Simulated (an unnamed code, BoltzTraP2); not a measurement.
**BaCaTe2 (invented, alpha-NaFeO2 type): band edges, effective masses and transport**

Aim: where do the bands of BaCaTe2 (invented, alpha-NaFeO2 type) have their extrema, how heavy are electrons and holes, and what Seebeck coefficient follows?

Main program and level: unnamed code; DFT PBEsol, scalar-relativistic, plane waves, PAW.

Report form: the programs' logs are mostly left out.

## Step 1: The structure

It takes space group R-3m (No. 166, trigonal). Conventional cell: a = 4.787 Å, b = 4.787 Å, c = 23.452 Å, α = 90.00°, β = 90.00°, γ = 120.00°. Ca has 6 Te at 3.38 Å nearest. Ba has 6 Te at 3.38 Å nearest. Nearest to Te lie 3 Ca at 3.38 Å and 3 Ba at 3.38 Å. Farther neighbours and most contacts between anions are not listed.

Coordinates:

```cif
data_structure
_symmetry_space_group_name_H-M 'R-3m:H'
_symmetry_Int_Tables_number 166
_cell_length_a 4.7871
_cell_length_b 4.7871
_cell_length_c 23.4520
_cell_angle_alpha 90.000
_cell_angle_beta 90.000
_cell_angle_gamma 120.000
_cell_volume 465.43
loop_
_atom_site_label
_atom_site_type_symbol
_atom_site_symmetry_multiplicity
_atom_site_Wyckoff_symbol
_atom_site_fract_x
_atom_site_fract_y
_atom_site_fract_z
_atom_site_occupancy
Ca1 Ca 3 a 0.00000 0.00000 0.00000 1
Ba1 Ba 3 b 0.66667 0.33333 0.83333 1
Te1 Te 6 c 0.33333 0.66667 0.91667 1
```

## Step 2: A first look on a coarse mesh

A coarse mesh with broad smearing shows cheaply whether there is a gap and how far the cell is from rest. The later settings follow from it.

input.yaml

```yaml
crystal:
  lattice:
    - [2.393556, 1.38192, 7.817323]
    - [-2.393556, 1.38192, 7.817323]
    - [0.0, -2.763841, 7.817323]
  atoms:
    - { symbol: Ca, position: [1.0, 0.0, 0.0] }
    - { symbol: Ba, position: [0.5, 0.5, 0.5] }
    - { symbol: Te, position: [0.25, 0.25, 0.25] }
    - { symbol: Te, position: [0.75, 0.75, 0.75] }
kpoints:
  mp_grid: { grid: [6, 6, 6] }
hamiltonian:
  xc: pbesol
scf:
  occupations: { method: gaussian, width: 0.1 }
output:
  forces: true
  stress: true
  eigenvalues: true
```

Launch:

```console
$ dft run input.yaml --threads 2 --pin off --max-ram 5120MiB --backend cpu --events-out ev --progress --plain --runs-dir out
```

Run time: 4.2 s. Hardware: 2 threads of Arm Neoverse V2, shared host; peak memory 0.47 GiB; 8.1 s of CPU time.

Numbers from this step:

```
free energy                         : -21465.9566 eV
pressure                            : -1.622 GPa
energy per atom                     : -5366.4892 eV
volume per atom                     : 38.79 Å³
VBM k                               : 0, 0, 0
CBM k                               : 0, -0.5, -0.5
gap on the ground-state mesh        : 1.596 eV
direct gap on the ground-state mesh : 2.205 eV
```

Force by atom:

| atom | x (eV/Å) | y (eV/Å) | z (eV/Å) | size |
| --- | --- | --- | --- | --- |
| Ca1 | 0.000 | 0.000 | 0.000 | 0.000 |
| Ba2 | 0.000 | 0.000 | 0.000 | 0.000 |
| Te3 | 0.000 | 0.000 | 0.839 | 0.839 |
| Te4 | 0.000 | 0.000 | -0.839 | 0.839 |

The cell starts stretched (-1.6 GPa), and the mesh shows a gap of 1.60 eV.

## Step 3: Rough relaxation

The start is far from rest, so a rough relaxation on the coarse mesh comes first.

input.yaml, as its differences from that of step 2:

```diff
@@ -20 +20,6 @@
   eigenvalues: true
+relax:
+  adjacent_minimum: "off"
+  f_tol: 0.05
+  max_steps: 80
+  cell: { stress_tol: 0.5 }
```

Wall time 22 s (2 threads); peak memory 0.5 GiB.

Relaxation path:

| step | energy less that of the first step (eV) | largest force component (eV/Å) | pressure (GPa) | volume (Å³) |
| --- | --- | --- | --- | --- |
| 1 | 0.0000 | 0.8392 | -1.62 | 155.14 |
| 2 | -0.2191 | 0.0053 | -0.99 | 149.21 |
| 3 | -0.2327 | 0.0518 | -0.14 | 145.42 |
| 4 | -0.2335 | 0.0014 | 0.01 | 144.85 |
| 5* | -0.2328 | 0.0014 | 0.01 | 144.85 |

Relaxation steps marked * repeat the geometry before them on a plane-wave basis chosen anew for their cell, so energy and pressure can jump there.

The run keeps the 12 symmetry operations that it works with, so distortions that break them were not tested.

| conventional cell, symmetrised | before | after | change |
| --- | --- | --- | --- |
| a (Å) | 4.787 | 4.677 | -2.3 % |
| b (Å) | 4.787 | 4.677 | -2.3 % |
| c (Å) | 23.452 | 22.940 | -2.2 % |
| volume (Å³/atom) | 38.79 | 36.21 | -6.6 % |

The atoms that moved most (Å, as changes of fractional coordinates times the final cell):

| atom | dx | dy | dz | length |
| --- | --- | --- | --- | --- |
| Te3 | 0.000 | 0.000 | 0.195 | 0.195 |
| Te4 | 0.000 | 0.000 | -0.195 | 0.195 |

Final coordinates:

```xyz
4
Lattice="2.3385 1.3501 7.6467 -2.3385 1.3501 7.6467 0.0000 -2.7002 7.6467" Properties=species:S:1:pos:R:3 pbc="T T T"
Ca    2.3385    1.3501    7.6467
Ba    0.0000    0.0000   11.4700
Te    0.0000    0.0000    5.9296
Te    0.0000    0.0000   17.0104
```

Numbers from this step:

- free energy: -21466.1894 eV
- pressure: 0.007353 GPa
- energy per atom: -5366.5474 eV
- volume per atom: 36.21 Å³
- gap on the ground-state mesh: 1.283 eV
- direct gap on the ground-state mesh: 2.015 eV

The relaxation ends with a largest force component of 0.0014 eV/Å and a pressure of 0.01 GPa.

## Step 4: Relaxing the structure

Gaps and masses hang on the geometry, which is therefore relaxed at this level first.

input.yaml

```yaml
crystal:
  lattice:
    - [2.3384747817, 1.3501188817, 7.6466576115]
    - [-2.3384747817, 1.3501188817, 7.6466576115]
    - [0.0, -2.7002382524, 7.6466575251]
  atoms:
    - { symbol: Ca, position: [1.0, 0.0, 0.0] }
    - { symbol: Ba, position: [0.5, 0.5, 0.5] }
    - { symbol: Te, position: [0.2584841842, 0.2584841842, 0.2584841842] }
    - { symbol: Te, position: [0.7415158158, 0.7415158158, 0.7415158158] }
kpoints:
  mp_grid: { grid: [9, 9, 9] }
hamiltonian:
  xc: pbesol
scf:
  occupations: { method: gaussian, width: 0.02 }
output:
  forces: true
  stress: true
  eigenvalues: true
relax:
  adjacent_minimum: "off"
  f_tol: 0.005
  max_steps: 80
  cell: { stress_tol: 0.05 }
```

Run time: 22 s. Hardware: 2 threads; peak memory 0.62 GiB.

Little changed from the start: no atom moved by 0.005 Å and no cell edge by 0.1 %.

Numbers from this step:

```
free energy                         : -21466.1903 eV
pressure                            : 0.003089 GPa
energy per atom                     : -5366.5476 eV
CBM k                               : 0.1111, -0.4444, -0.4444
gap on the ground-state mesh        : 1.315 eV
direct gap on the ground-state mesh : 2.028 eV
```

## Step 5: Tight relaxation

The runs that follow take small differences, which need a base closer to rest than an ordinary relaxation gives.

input.yaml

```yaml
crystal:
  lattice:
    - [2.3384747817, 1.3501188816, 7.6466576115]
    - [-2.3384747817, 1.3501188816, 7.6466576115]
    - [0.0, -2.7002382525, 7.6466575251]
  atoms:
    - { symbol: Ca, position: [1.0, 0.0, 0.0] }
    - { symbol: Ba, position: [0.5, 0.5, 0.5] }
    - { symbol: Te, position: [0.2584841842, 0.2584841842, 0.2584841842] }
    - { symbol: Te, position: [0.7415158158, 0.7415158158, 0.7415158158] }
kpoints:
  mp_grid: { grid: [9, 9, 9] }
hamiltonian:
  xc: pbesol
scf:
  occupations: { method: fixed }
output:
  forces: true
  stress: true
  eigenvalues: true
relax:
  adjacent_minimum: "off"
  f_tol: 0.001
  max_steps: 60
  cell: { stress_tol: 0.01 }
```

Elapsed: 34 s, on 2 threads; peak memory 0.62 GiB; 68 s of CPU time.

Little changed from the start: no atom moved by 0.005 Å and no cell edge by 0.1 %.

Numbers from this step:

| Property | Result |
| --- | --- |
| pressure | -0.001012 GPa |
| volume per atom | 36.22 Å³ |
| gap on the ground-state mesh | 1.316 eV |
| direct gap on the ground-state mesh | 2.029 eV |

## Step 6: Band mesh and path

A mesh of 18×18×18 points at fixed density shows where the extrema lie and feeds the interpolation.

input.yaml

```yaml
crystal:
  lattice:
    - [2.3379872099, 1.3498373818, 7.6505834334]
    - [-2.3379872099, 1.3498373818, 7.6505834334]
    - [0.0, -2.6996752532, 7.6505833471]
  atoms:
    - { symbol: Ca, position: [1.0, 0.0, 0.0] }
    - { symbol: Ba, position: [0.5, 0.5, 0.5] }
    - { symbol: Te, position: [0.2584888516, 0.2584888516, 0.2584888516] }
    - { symbol: Te, position: [0.7415111484, 0.7415111484, 0.7415111484] }
kpoints:
  mp_grid: { grid: [9, 9, 9] }
  band_path:
    path:
      - [[0.0, 0.0, 0.0], [0.5, 0.5, 0.5], [0.81258025, 0.18741975, 0.5]]
      - [[0.5, -0.18741975, 0.18741975], [0.5, 0.0, 0.0], [0.0, 0.0, 0.0], [0.34370988, -0.34370988, 0.0]]
      - [[0.65629012, 0.0, 0.34370988], [0.5, 0.0, 0.5], [0.0, 0.0, 0.0]]
    npoints: 8
hamiltonian:
  xc: pbesol
scf:
  occupations: { method: gaussian, width: 0.01 }
  n_extra_bands: 10
output:
  eigenvalues: true
  boltztrap: { nscf_kmesh: [18, 18, 18] }
checkpoint:
  read: start.run
  write: ck
  compress: false
  write_wavefunctions: false
  write_every: 100000
```

Wall time 60 s (2 threads); peak memory 1.4 GiB; 2 min of CPU time.

Electronic bands along the path, in eV, zero at the Fermi level of the run; v1 is the highest filled band, c1 the lowest empty one:

| point | v4 | v3 | v2 | v1 | c1 | c2 | c3 | c4 |
| --- | --- | --- | --- | --- | --- | --- | --- | --- |
| Γ | -1.92 | -0.75 | -0.75 | -0.66 | 2.03 | 2.19 | 2.19 | 2.21 |
| halfway | -1.79 | -1.33 | -0.99 | -0.99 | 2.10 | 2.40 | 2.40 | 2.53 |
| T | -1.50 | -1.50 | -1.38 | -1.38 | 2.05 | 2.37 | 2.88 | 2.88 |
| halfway | -1.89 | -1.67 | -1.43 | -1.35 | 1.75 | 1.77 | 3.29 | 3.43 |
| H2 | -2.52 | -2.25 | -1.69 | -1.55 | 2.12 | 2.52 | 3.51 | 3.72 |
| jump to H0 | -2.52 | -2.25 | -1.69 | -1.55 | 2.12 | 2.52 | 3.51 | 3.72 |
| halfway | -2.16 | -2.12 | -1.88 | -1.61 | 2.33 | 2.70 | 3.02 | 3.52 |
| L | -2.31 | -1.95 | -1.59 | -1.45 | 1.68 | 2.08 | 3.67 | 3.91 |
| halfway | -2.20 | -1.90 | -1.29 | -1.19 | 1.78 | 2.65 | 2.92 | 3.10 |
| Γ | -1.92 | -0.75 | -0.75 | -0.66 | 2.03 | 2.19 | 2.19 | 2.21 |
| halfway | -2.23 | -1.94 | -1.58 | -1.44 | 2.46 | 2.62 | 2.84 | 2.96 |
| S0 | -2.48 | -2.25 | -1.77 | -1.55 | 2.14 | 2.85 | 3.07 | 3.92 |
| jump to S2 | -2.48 | -2.25 | -1.77 | -1.55 | 2.14 | 2.85 | 3.07 | 3.92 |
| halfway | -2.21 | -2.08 | -1.72 | -1.39 | 1.14 | 3.06 | 3.29 | 3.87 |
| F | -1.92 | -1.88 | -1.53 | -1.39 | 0.63 | 3.05 | 3.20 | 3.54 |
| halfway | -2.03 | -1.75 | -1.41 | -1.40 | 1.84 | 2.27 | 2.87 | 2.90 |
| Γ | -1.92 | -0.75 | -0.75 | -0.66 | 2.03 | 2.19 | 2.19 | 2.21 |

The path shows an indirect gap of 1.29 eV (valence top at Γ, conduction bottom at F). The least direct gap is 2.02 eV.

## Step 7: Effective masses

Central differences along 13 directions give the curvature at each extremum. Two step lengths are used, which the caption names.

input.yaml, the sections that differ from step 6:

```yaml
kpoints:
  mp_grid: { grid: [9, 9, 9] }
output:
  eigenvalues: true
  eigenstates:
    kpoints:
      - [0.0, -0.5, -0.5]
      - [0.002976818, -0.502976818, -0.5]
      - [0.001718666, -0.498281334, -0.503437333]
      - [0.009741025, -0.490258975, -0.490258975]
      - [0.003320209, -0.500889647, -0.502430562]
      - [0.000889647, -0.503320209, -0.497569438]
      - [0.008992873, -0.495216983, -0.493112055]
      - [-0.004783017, -0.508992873, -0.506887945]
      [... 98 more points cut here ...]
# crystal, hamiltonian, scf, checkpoint: as in step 6
```

Wall time 20 s (2 threads); peak memory 0.6 GiB.

This step gave:

```yaml
gap: 1.285 eV
least_direct_gap_at_the_extrema: 2.017 eV
```

Principal masses from central differences at 0.008 and 0.03 1/Å; none where several bands meet, where no mass tensor could be fitted or where the gap at the point is too small for a parabola. Band extrema:

| band | point | k1 | k2 | k3 | valleys in the zone | degeneracy | E - E_VBM (eV) | direct gap there (eV) | m1 (m_e) | m2 (m_e) | m3 (m_e) | DOS mass of one valley (m_e) | conductivity mass (m_e) | non-parabolicity (1/eV) |
| --- | --- | --- | --- | --- | --- | --- | --- | --- | --- | --- | --- | --- | --- | --- |
| conduction | F | 0 | -0.5 | -0.5 | 3 | 1 | 1.285 | 2.017 | 0.244 | 0.262 | 1.35 | 0.442 | 0.347 | - |
| valence | Γ | 0 | 0 | 0 | 1 | 1 | 0 | 2.693 | 0.18 | 0.509 | 0.509 | 0.36 | 0.316 | - |

Cartesian directions of the cell. Directional masses, by row:

| band | point | branch from the edge | offset from the edge (eV) | m along 100 (m_e) | m along 010 (m_e) | m along 001 (m_e) | m along 110 (m_e) | m along 101 (m_e) | m along 011 (m_e) | m along 111 (m_e) |
| --- | --- | --- | --- | --- | --- | --- | --- | --- | --- | --- |
| conduction | F | 1 | 0 | 0.429 | 0.301 | 0.333 | 0.508 | 0.769 | 0.421 | 1.14 |
| valence | Γ | 1 | 0 | 0.507 | 0.507 | 0.179 | 0.507 | 0.266 | 0.266 | 0.317 |
| valence | Γ | 2 | 0.0914 | 0.734 | 0.739 | 0.579 | 0.737 | 0.679 | 0.519 | 0.832 |
| valence | Γ | 3 | 0.0914 | 0.175 | 0.175 | 0.579 | 0.175 | 0.263 | 0.299 | 0.214 |

The band alignment (eV, zero at the valence-band maximum):

|  | energy (eV) |
| --- | --- |
| conduction F | 1.28 |
| valence Γ | 0.00 |
| valence Γ | -0.09 |
| valence Γ | -0.09 |

The refined gap is 1.285 eV, 31 meV under the value on the ground-state mesh, which misses an extremum. Spin–orbit coupling is left out, and with these heavy atoms it can move the edges and change the masses.

(Part 1 of 2 ends here.)

[Launcher and loader lines and one remark on files are left out of these logs.]

[Logs are printed without paths, hosts, clocks, repeated set-up lines and the standing remarks that a program may print on its own settings, such as how far it seeks lower states.]

[Hosts, paths, dates, database ids (printed as entryN), source tags and the programs' standing remarks are cut or masked in the printed files.]
